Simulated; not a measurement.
## Nb(100) / 1 layer NaF / Nb(100): current against voltage

Aim: the current through Nb(100) / 1 layer NaF / Nb(100) against voltage, with the density solved under bias.

Main program and level: unnamed code; plane-wave DFT, PBE+D3(BJ), PAW files; relaxation of a short slab with its lowest layers held; PAW set soft_1, in the first sound run; inputs show where later runs differ.

**1. Set-up**

The cell holds 10 atoms: 8 Nb, 1 F and 1 Na. Cell: a = 3.306 Å, b = 3.306 Å, c = 30.719 Å, α = 90.0°, β = 90.0°, γ = 90.0°. It derives from NaF and Nb. Vacuum lies along c.

**2. Relaxation of a short slab**

The distances at the junction aren't known in advance. A short slab of four layers a side finds them cheaply; its lowest layers are held. D3(BJ) dispersion is added in case the barrier binds weakly; it also acts between the metal's atoms, where it tends to overbind.

The input, input.yaml:

```yaml
crystal:
  lattice:
    - [3.3063, 0.0, 0.0]
    - [0.0, 3.3063, 0.0]
    - [0.0, 0.0, 30.7189]
  atoms:
    - { symbol: Nb, position: [0.5, 0.5, 0.1953194939] }
    - { symbol: Nb, position: [0.0, 0.0, 0.2491348974] }
    - { symbol: Nb, position: [0.5, 0.5, 0.302950301] }
    - { symbol: Nb, position: [0.0, 0.0, 0.3567657045] }
    - { symbol: F, position: [0.0, 0.0, 0.4511701265] }
    - { symbol: Na, position: [0.5, 0.5, 0.4511701265] }
    - { symbol: Nb, position: [0.0, 0.0, 0.5455745486] }
    - { symbol: Nb, position: [0.5, 0.5, 0.5993899521] }
    - { symbol: Nb, position: [0.0, 0.0, 0.6532053557] }
    - { symbol: Nb, position: [0.5, 0.5, 0.7070207592] }
kpoints:
  mp_grid: { grid: [8, 8, 1] }
hamiltonian:
  xc: pbe
  dispersion: d3bj
  pseudopotentials: { kind: paw, paw: { folder: soft_1 } }
scf:
  occupations: { method: fermi_dirac, width: 0.1 }
relax:
  f_tol: 0.03
  max_steps: 80
  constraints: [{ sites: [0, 1] }]
output:
  write_potential: true
  write_density: true
  volumetric_format: npy
```

Launch:

```bash
> dft run input.yaml --threads 4 --pin off --max-ram 15360MiB --backend cpu --events-out ev --progress --plain --runs-dir out
```

Numbers of over 12 decimals in the logs are rounded to 6 here.

Log:

```text
Warning: crystal.symmetry: narrowed to the stabiliser of the relax constraints — unitary ops 16 → 8; lowered at sites 0, 1, 8, 9 (the operations that carried what is held of a site onto what its image site leaves free; the constrained walk keeps no symmetry that its constraints do not admit)
Engine: dft, aarch64-unknown-linux-gnu
Pseudopotentials: kind: paw
Pseudopotential: Nb, paw, valence charge 13, recommended cutoff 420 eV (normal), soft_1/Nb.paw
Pseudopotential: F, paw, valence charge 7, recommended cutoff 420 eV (normal), soft_1/F.paw
Pseudopotential: Na, paw, valence charge 9, recommended cutoff 420 eV (normal), soft_1/Na.paw
Functional definition: PBE
  parameter kappa = 0.804
  parameter beta = 0.066725
  exchange = pbe_x(kappa = kappa, mu = beta*pi^2/3)
  correlation = pbe_c(beta = beta)
Crystal: 10 atoms, lattice volume = 335.807 Å³
Basis set: ecut = 420 eV, 6623 PW (Γ), exchange–correlation on 48×48×432 points (8 copies of the dense FFT grid, shifted against one another)
Bands: 72, of which v1, the nominal top of the filled ones, is band 60 counted from 1 (59 counted from 0)
Symmetry: 8 space group operations
k-points: 15 of 64
Non-local potential: Nb, projectors of the file, l = 0: 3, l = 1: 2, l = 2: 2, l = 3: 1
Non-local potential: F, projectors of the file, l = 0: 2, l = 1: 2, l = 2: 1
Non-local potential: Na, projectors of the file, l = 0: 3, l = 1: 2, l = 2: 1
PAW form: soft (Blöchl's): semilocal exchange-correlation on the pseudo side does not see the compensation charge
PAW one-centre angular grid: Nb, 590 points (default); XC on 64 Gauss nodes
PAW one-centre angular grid: F, 110 points (default); XC on 64 Gauss nodes
PAW one-centre angular grid: Na, 110 points (default); XC on 64 Gauss nodes
Initial density: superposition of atomic densities (neutral atoms: chi_scale 0, normalization atom)
Initial wavefunctions: pseudopotential atomic-orbital guess
Functional: x = pbe(κ = 0.804, μ = 0.219515), c = pbe(β = 0.066725)
SCF iter   1: F=—  HF=-38724.265571 eV  |F-HF|=—  |Δ(HF+E_count)|=         —  Δρ=7.50e-2  dr2=8.89e1  ethr=3.10e-3  ⟨swp⟩=8.7  Hψ=4736  notcnv=0
preconditioner: auto → LDOS  [metal: Δε(μ)=0.009 eV  Ē_g=4.429 eV  σ=0.100 eV  W_gap=0.02  n_scr=74 (ndim 8)  ℏωp=13.7 eV  f_vac=0.367  D(μ)=9.80/eV (n_scr^D=74)  β→1.0]
SCF iter   2: F=—  HF=-38719.330240 eV  |F-HF|=—  |Δ(HF+E_count)|=    4.94e0  Δρ=7.35e-2  dr2=2.06e2  ethr=3.10e-3  ⟨swp⟩=7.5  Hψ=3644  notcnv=0  recentre
SCF iter   3: F=—  HF=-38714.932957 eV  |F-HF|=—  |Δ(HF+E_count)|=    4.40e0  Δρ=2.91e-2  dr2=1.82e1  ethr=3.10e-3  ⟨swp⟩=5.8  Hψ=3165  notcnv=0  defer=3
SCF iter   4: F=—  HF=-38713.753454 eV  |F-HF|=—  |Δ(HF+E_count)|=    1.18e0  Δρ=7.57e-3  dr2=8.08e-1  ethr=3.10e-3  ⟨swp⟩=3.9  Hψ=1879  notcnv=0
SCF iter   5: F=—  HF=-38713.706204 eV  |F-HF|=—  |Δ(HF+E_count)|=   4.72e-2  Δρ=2.53e-3  dr2=2.27e-1  ethr=6.73e-4  ⟨swp⟩=2.1  Hψ=1680  notcnv=0
SCF iter   6: F=—  HF=-38713.700156 eV  |F-HF|=—  |Δ(HF+E_count)|=   6.05e-3  Δρ=5.75e-4  dr2=4.13e-3  ethr=1.89e-4  ⟨swp⟩=1.2  Hψ=1171  notcnv=0
SCF iter   7: F=—  HF=-38713.700502 eV  |F-HF|=—  |Δ(HF+E_count)|=   3.46e-4  Δρ=2.94e-4  dr2=2.22e-3  ethr=3.44e-6  ⟨swp⟩=2.7  Hψ=1898  notcnv=0
SCF iter   8: F=—  HF=-38713.700485 eV  |F-HF|=—  |Δ(HF+E_count)|=   1.62e-5  Δρ=1.49e-4  dr2=6.56e-4  ethr=1.85e-6  ⟨swp⟩=1.0  Hψ=1080  notcnv=0
SCF iter   9: F=—  HF=-38713.700480 eV  |F-HF|=—  |Δ(HF+E_count)|=   5.56e-6  Δρ=4.59e-5  dr2=6.66e-5  ethr=5.46e-7  ⟨swp⟩=1.3  Hψ=1084  notcnv=0
SCF iter  10: F=-38713.700481 eV  HF=-38713.700481 eV  |F-HF|=6.58e-7  |Δ(HF+E_count)|=   1.31e-6  Δρ=6.65e-6  dr2=8.69e-7  ethr=1.87e-8  ⟨swp⟩=13.3  Hψ=10275  notcnv=0
SCF 1 converged in 10 iterations: F = -38713.700481 eV  dr2 = 8.69e-7
  Residual-converged pass: ⟨swp⟩=1.1  Hψ=1141  notcnv=0  max |occ|·‖R‖ = 7.0e-9 eV (tolerance 1.0e-8 eV)  dr2=8.69e-7  dr2_onsite=4.04e-9  max |Δocc| = 5.6e-10
  greatest PAW one-centre occupation: 0.999 electrons in one spin orbital (limit 2), on the Na atom at site 5 (counted from 0), in its partial waves of l = 0
relax step   1: F+E_penalty+E_count = -38713.70048050 eV  Δ(F+E_penalty+E_count) = +0.000e0 eV  max|allowed force component| = 8.846e-1 eV/Å  Δτ_max = 0.0000 Å  (10 SCF iters, dr2 threshold 2.25e-5 eV, accepted)
Initial density: handed on by an earlier stage of this run
Initial wavefunctions: those handed on with the density
iter 1 solved again at ethr=2.65e-3 eV; its pass at ethr=3.10e-3 eV (dr2=3.18e0 eV) is discarded
SCF iter   1: F=—  HF=-38713.951773 eV  |F-HF|=—  |Δ(HF+E_count)|=         —  Δρ=1.15e-2  dr2=3.27e0  ethr=2.65e-3  ⟨swp⟩=1.0  Hψ=3504  notcnv=0
preconditioner: auto → LDOS  [metal: Δε(μ)=0.006 eV  Ē_g=3.423 eV  σ=0.100 eV  W_gap=0.01  n_scr=74 (ndim 8)  ℏωp=13.7 eV  f_vac=0.374  D(μ)=13.90/eV (n_scr^D=122)  β→1.0]
SCF iter   2: F=—  HF=-38713.858929 eV  |F-HF|=—  |Δ(HF+E_count)|=   9.28e-2  Δρ=4.44e-3  dr2=1.20e-1  ethr=2.65e-3  ⟨swp⟩=2.4  Hψ=1506  notcnv=0
SCF iter   3: F=—  HF=-38713.849414 eV  |F-HF|=—  |Δ(HF+E_count)|=   9.51e-3  Δρ=1.65e-3  dr2=3.66e-2  ethr=9.96e-5  ⟨swp⟩=2.1  Hψ=2054  notcnv=0
SCF iter   4: F=—  HF=-38713.847774 eV  |F-HF|=—  |Δ(HF+E_count)|=   1.64e-3  Δρ=4.86e-4  dr2=2.75e-3  ethr=3.05e-5  ⟨swp⟩=1.9  Hψ=1296  notcnv=0
SCF iter   5: F=—  HF=-38713.847666 eV  |F-HF|=—  |Δ(HF+E_count)|=   1.08e-4  Δρ=1.17e-4  dr2=2.91e-4  ethr=2.29e-6  ⟨swp⟩=2.1  Hψ=1480  notcnv=0
SCF iter   6: F=-38713.847668 eV  HF=-38713.847671 eV  |F-HF|=3.65e-6  |Δ(HF+E_count)|=   5.16e-6  Δρ=3.58e-5  dr2=1.27e-5  ethr=4.08e-8  ⟨swp⟩=11.8  Hψ=10488  notcnv=0
SCF 2 converged in 6 iterations: F = -38713.847668 eV  dr2 = 1.27e-5
relax step   2: F+E_penalty+E_count = -38713.84766774 eV  Δ(F+E_penalty+E_count) = -1.472e-1 eV  max|allowed force component| = 2.048e-1 eV/Å  Δτ_max = 0.1980 Å  (6 SCF iters, dr2 threshold 4.89e-5 eV, accepted)
SCF iter   1: F=—  HF=-38714.265758 eV  |F-HF|=—  |Δ(HF+E_count)|=         —  Δρ=2.03e-2  dr2=1.51e1  ethr=3.10e-3  ⟨swp⟩=5.3  Hψ=2792  notcnv=0
preconditioner: auto → LDOS  [metal: Δε(μ)=0.008 eV  Ē_g=3.435 eV  σ=0.100 eV  W_gap=0.02  n_scr=74 (ndim 8)  ℏωp=13.7 eV  f_vac=0.383  D(μ)=13.97/eV (n_scr^D=122)  β→1.0]
SCF iter   2: F=—  HF=-38713.977865 eV  |F-HF|=—  |Δ(HF+E_count)|=   2.88e-1  Δρ=6.68e-3  dr2=1.59e0  ethr=3.10e-3  ⟨swp⟩=2.0  Hψ=1311  notcnv=0
SCF iter   3: F=—  HF=-38713.958066 eV  |F-HF|=—  |Δ(HF+E_count)|=   1.98e-2  Δρ=3.16e-3  dr2=3.94e-2  ethr=1.32e-3  ⟨swp⟩=2.1  Hψ=1195  notcnv=0
SCF iter   4: F=—  HF=-38713.950863 eV  |F-HF|=—  |Δ(HF+E_count)|=   7.20e-3  Δρ=1.42e-3  dr2=1.41e-2  ethr=3.29e-5  ⟨swp⟩=2.4  Hψ=2081  notcnv=0
[...]
[... from here on, the SCF cycles and remarks between the steps are left out ...]
relax step   4: F+E_penalty+E_count = -38714.06832469 eV  Δ(F+E_penalty+E_count) = -1.197e-1 eV  max|allowed force component| = 3.788e-1 eV/Å  Δτ_max = 0.1951 Å  (8 SCF iters, dr2 threshold 2.27e-6 eV, accepted)
relax step   5: F+E_penalty+E_count = -38714.19405874 eV  Δ(F+E_penalty+E_count) = -1.257e-1 eV  max|allowed force component| = 4.841e-1 eV/Å  Δτ_max = 0.1929 Å  (6 SCF iters, dr2 threshold 1.00e-4 eV, accepted)
relax step   6: F+E_penalty+E_count = -38714.33597880 eV  Δ(F+E_penalty+E_count) = -1.419e-1 eV  max|allowed force component| = 3.867e-1 eV/Å  Δτ_max = 0.1949 Å  (6 SCF iters, dr2 threshold 1.00e-4 eV, accepted)
relax step   7: F+E_penalty+E_count = -38714.35627447 eV  Δ(F+E_penalty+E_count) = -2.030e-2 eV  max|allowed force component| = 3.849e-1 eV/Å  Δτ_max = 0.1905 Å  (6 SCF iters, dr2 threshold 9.55e-5 eV, accepted)
relax step   8: F+E_penalty+E_count = -38714.36818804 eV  Δ(F+E_penalty+E_count) = -1.191e-2 eV  max|allowed force component| = 4.325e-2 eV/Å  Δτ_max = 0.1334 Å  (6 SCF iters, dr2 threshold 9.45e-5 eV, accepted)
relax step   9: F+E_penalty+E_count = -38714.36819715 eV  Δ(F+E_penalty+E_count) = -9.109e-6 eV  max|allowed force component| = 4.340e-2 eV/Å  Δτ_max = 0.0000 Å  (4 SCF iters, accepted)
relax step  10: F+E_penalty+E_count = -38714.37215107 eV  Δ(F+E_penalty+E_count) = -3.954e-3 eV  max|allowed force component| = 2.695e-2 eV/Å  Δτ_max = 0.0965 Å  (9 SCF iters, accepted)
relax step  11: F+E_penalty+E_count = -38714.37777178 eV  Δ(F+E_penalty+E_count) = -5.621e-3 eV  max|allowed force component| = 1.428e-1 eV/Å  Δτ_max = 0.1299 Å  (9 SCF iters, accepted)
relax step  12: F+E_penalty+E_count = -38714.39151984 eV  Δ(F+E_penalty+E_count) = -1.375e-2 eV  max|allowed force component| = 2.810e-1 eV/Å  Δτ_max = 0.1900 Å  (8 SCF iters, dr2 threshold 7.86e-6 eV, accepted)
relax step  13: F+E_penalty+E_count = -38714.41414475 eV  Δ(F+E_penalty+E_count) = -2.262e-2 eV  max|allowed force component| = 3.212e-1 eV/Å  Δτ_max = 0.1950 Å  (6 SCF iters, dr2 threshold 7.90e-5 eV, accepted)
relax step  14: F+E_penalty+E_count = -38714.42374657 eV  Δ(F+E_penalty+E_count) = -9.602e-3 eV  max|allowed force component| = 2.725e-1 eV/Å  Δτ_max = 0.1945 Å  (6 SCF iters, dr2 threshold 1.00e-4 eV, accepted)
relax step  15: F+E_penalty+E_count = -38714.41936466 eV  Δ(F+E_penalty+E_count) = +4.382e-3 eV  max|allowed force component| = 3.574e-1 eV/Å  Δτ_max = 0.0610 Å  (5 SCF iters, dr2 threshold 5.34e-5 eV, rejected (line search))
relax step  16: F+E_penalty+E_count = -38714.43145827 eV  Δ(F+E_penalty+E_count) = -7.712e-3 eV  max|allowed force component| = 4.746e-2 eV/Å  Δτ_max = 0.0298 Å  (8 SCF iters, accepted)
SCF iter   1: F=—  HF=-38714.432671 eV  |F-HF|=—  |Δ(HF+E_count)|=         —  Δρ=1.01e-3  dr2=2.58e-2  ethr=4.23e-4  ⟨swp⟩=2.0  Hψ=1465  notcnv=0
preconditioner: auto → LDOS  [metal: Δε(μ)=0.018 eV  Ē_g=3.786 eV  σ=0.100 eV  W_gap=0.05  n_scr=74 (ndim 8)  ℏωp=13.7 eV  f_vac=0.424  D(μ)=13.78/eV (n_scr^D=122)  β→1.0]
SCF iter   2: F=—  HF=-38714.432009 eV  |F-HF|=—  |Δ(HF+E_count)|=   6.62e-4  Δρ=3.82e-4  dr2=2.68e-3  ethr=2.15e-5  ⟨swp⟩=2.0  Hψ=1260  notcnv=0
SCF iter   3: F=—  HF=-38714.431995 eV  |F-HF|=—  |Δ(HF+E_count)|=   1.38e-5  Δρ=1.79e-4  dr2=1.76e-4  ethr=2.23e-6  ⟨swp⟩=2.0  Hψ=1312  notcnv=0
SCF iter   4: F=—  HF=-38714.431975 eV  |F-HF|=—  |Δ(HF+E_count)|=   2.00e-5  Δρ=3.93e-5  dr2=2.12e-5  ethr=1.47e-7  ⟨swp⟩=2.1  Hψ=1709  notcnv=0
SCF iter   5: F=—  HF=-38714.432194 eV  |F-HF|=—  |Δ(HF+E_count)|=   2.19e-4  Δρ=1.29e-5  dr2=1.77e-6  ethr=1.77e-8  ⟨swp⟩=2.3  Hψ=1879  notcnv=0
SCF iter   6: F=—  HF=-38714.432194 eV  |F-HF|=—  |Δ(HF+E_count)|=   1.03e-7  Δρ=3.92e-6  dr2=1.43e-7  ethr=1.48e-9  ⟨swp⟩=2.0  Hψ=1448  notcnv=0
SCF iter   7: F=-38714.432194 eV  HF=-38714.432194 eV  |F-HF|=1.14e-8  |Δ(HF+E_count)|=   3.18e-8  Δρ=1.40e-6  dr2=2.55e-8  ethr=8.33e-11  ⟨swp⟩=10.0  Hψ=7745  notcnv=0
SCF 17 converged in 7 iterations: F = -38714.432194 eV  dr2 = 2.55e-8
relax step  17: F+E_penalty+E_count = -38714.43219437 eV  Δ(F+E_penalty+E_count) = -7.361e-4 eV  max|allowed force component| = 1.989e-3 eV/Å  Δτ_max = 0.0159 Å  (7 SCF iters, accepted)
NSCF: frozen V_eff on 15 k-points
the band table was solved once a step of the walk had ended and its energy, with any forces and stress, was formed, with the checks that follow a solve (4834 applications of the Hamiltonian). They found nothing against the state; the energy, forces and stress were not computed again (output.eigenvalues in the input reference)
WARN: The output density's exchange-correlation potential varies sharply where the density is thin. Do not read a vacuum level from v_tot or v_xc, or from such a field of the output density. On a cell that repeats whose density bears no net charge and no dipole along the vacuum's axis use v_es (v_loc + v_h of the components); under efield.dipole_correction with no amplitude use v_es + v_field, which holds any externa [...]
SCF converged after 7 iterations
Free energy (F): -38714.432194 eV
Harris-Foulkes:  -38714.432194 eV  (|F-HF|=1.14e-8)
Internal energy: -38713.983141 eV  (E = F + TS)
E sigma→0 (E₀):  -38714.207668 eV
Entropy (-TS):   -0.449053 eV (-44.905 meV/atom)
Fermi energy:    6.603373 eV
--- Per-component energies (eV) ---
  E_band       = -1978.701105
  E_kinetic    = 3292.286873
  E_local      = -145239.674170  (includes V_loc(G=0)·N_el)
  E_nonlocal   = 1130.549328
  E_hartree    = 70849.398064
  E_xc         = -1435.334118
  E_vxc        = -1745.372553  (∫ρ·V_xc dr)
  E_paw        = -25157.119219  (= ΣΔE_a)
  E_vpaw       = -1115.247447  (= ΣTr[D̂ρ^β])
  E_aug_tail   = 0.001152  (compensation charges beyond the density's cutoff)
  E_ewald      = 57850.783307
  E_disp       = -4.874358  (pairwise vdW)
  E_smearing   = -0.449053  (= −TS)
  E_closure    = -0.000000  (closes the sum)
  Σ components = -38714.432194   (vs F -38714.432194, Δ=0.00e0)
--- Forces (eV/Å), atoms counted from 1 ---
  atom   1  Nb    -0.00000000     0.00000000     0.81184239
  atom   2  Nb     0.00000000     0.00000000    -0.81123688
  atom   3  Nb    -0.00000000     0.00000000     0.00012491
  atom   4  Nb    -0.00000000     0.00000000    -0.00075862
  atom   5  F      0.00000000     0.00000000     0.00198946
  atom   6  Na     0.00000000     0.00000000    -0.00036022
  atom   7  Nb     0.00000000     0.00000000    -0.00066194
  atom   8  Nb     0.00000000     0.00000000    -0.00151428
  atom   9  Nb    -0.00000000     0.00000000    -0.00085336
  atom  10  Nb     0.00000000     0.00000000     0.00153297
  max |Σ_I F_I| component: 1.04e-4 eV/Å
--- Band table (eV; the first three rows and the last of 15) ---
  k-point 0: bands = [... 56 lower, 6.7318, 6.7418, 6.7418, 6.7763, 6.8523, 6.8523, 6.9475, 6.9475, ... 8 higher]
  k-point 1: bands = [... 56 lower, 6.2865, 6.4703, 6.4985, 6.6301, 6.9463, 7.0206, 7.1003, 7.1221, ... 8 higher]
  k-point 2: bands = [... 56 lower, 5.8525, 5.9376, 6.3481, 6.4927, 6.7314, 6.8613, 6.9314, 7.0786, ... 8 higher]
  k-point 14: bands = [... 56 lower, 6.0380, 6.0380, 6.1715, 6.1715, 8.2353, 8.2353, 8.4317, 8.4317, ... 8 higher]
--- Relaxed structure (17 steps of the walk, 16 accepted, 0 SCFs on fresh bases) ---
  F+E_penalty+E_count = -38714.43219437 eV   max|allowed force component| = 1.989e-3 eV/Å
  atoms:
    - { symbol: Nb, position: [0.500000, 0.500000, 0.195319] }
    - { symbol: Nb, position: [0.0, 0.0, 0.249135] }
    - { symbol: Nb, position: [0.500000, 0.500000, 0.302042] }
    - { symbol: Nb, position: [0, 0.0, 0.349974] }
    - { symbol: F, position: [0, 0.0, 0.427427] }
    - { symbol: Na, position: [0.500000, 0.500000, 0.426861] }
    - { symbol: Nb, position: [0, 0.0, 0.503660] }
    - { symbol: Nb, position: [0.500000, 0.500000, 0.550912] }
    - { symbol: Nb, position: [0, 0.0, 0.605379] }
    - { symbol: Nb, position: [0.500000, 0.500000, 0.652913] }
```

Wall time 2.6 min (4 threads of Arm Neoverse V1, shared host); peak memory 0.94 GiB; 10 min of CPU time.

Step by step:

```csv
step,energy less that of the first step (eV),largest force component (eV/Å)
1,0.0000,0.8846
2,-0.1472,0.2048
3,-0.2481,0.1906
4,-0.3678,0.3788
5,-0.4936,0.4841
6,-0.6355,0.3867
7,-0.6558,0.3849
8,-0.6677,0.0433
9,-0.6677,0.0434
10,-0.6717,0.0270
11,-0.6773,0.1428
12,-0.6910,0.2810
13,-0.7137,0.3212
14,-0.7233,0.2725
15,-0.7189,0.3574
16,-0.7310,0.0475
17,-0.7317,0.0020
```

Relaxation step 15 was tried and not accepted.

The atoms that moved most (Å):

```csv
atom,dx,dy,dz,length
Nb10,0.000,0.000,-1.662,1.662
Nb8,0.000,0.000,-1.489,1.489
Nb9,0.000,0.000,-1.469,1.469
Nb7,0.000,0.000,-1.288,1.288
Na6,0.000,0.000,-0.747,0.747
F5,0.000,0.000,-0.729,0.729
Nb4,0.000,0.000,-0.209,0.209
Nb3,0.000,0.000,-0.028,0.028
```

This step gave:

- free energy: -38714.4322 eV
- energy at zero smearing: -38714.2077 eV
- Fermi energy: 6.603 eV

One spacing between layers goes from 2.90 Å at the start to 2.34 Å. The largest force component on a free atom ends at 0.0020 eV/Å, under the tolerance of 0.03, after 17 steps.

[end of part 1 of 2]

[Logs are printed without paths, hosts, clocks, repeated set-up lines and the standing remarks that a program may print on its own settings, such as how far it seeks lower states.]

[Hosts, paths, dates, database ids (printed as entryN), source tags and the programs' standing remarks are cut or masked in the printed files.]
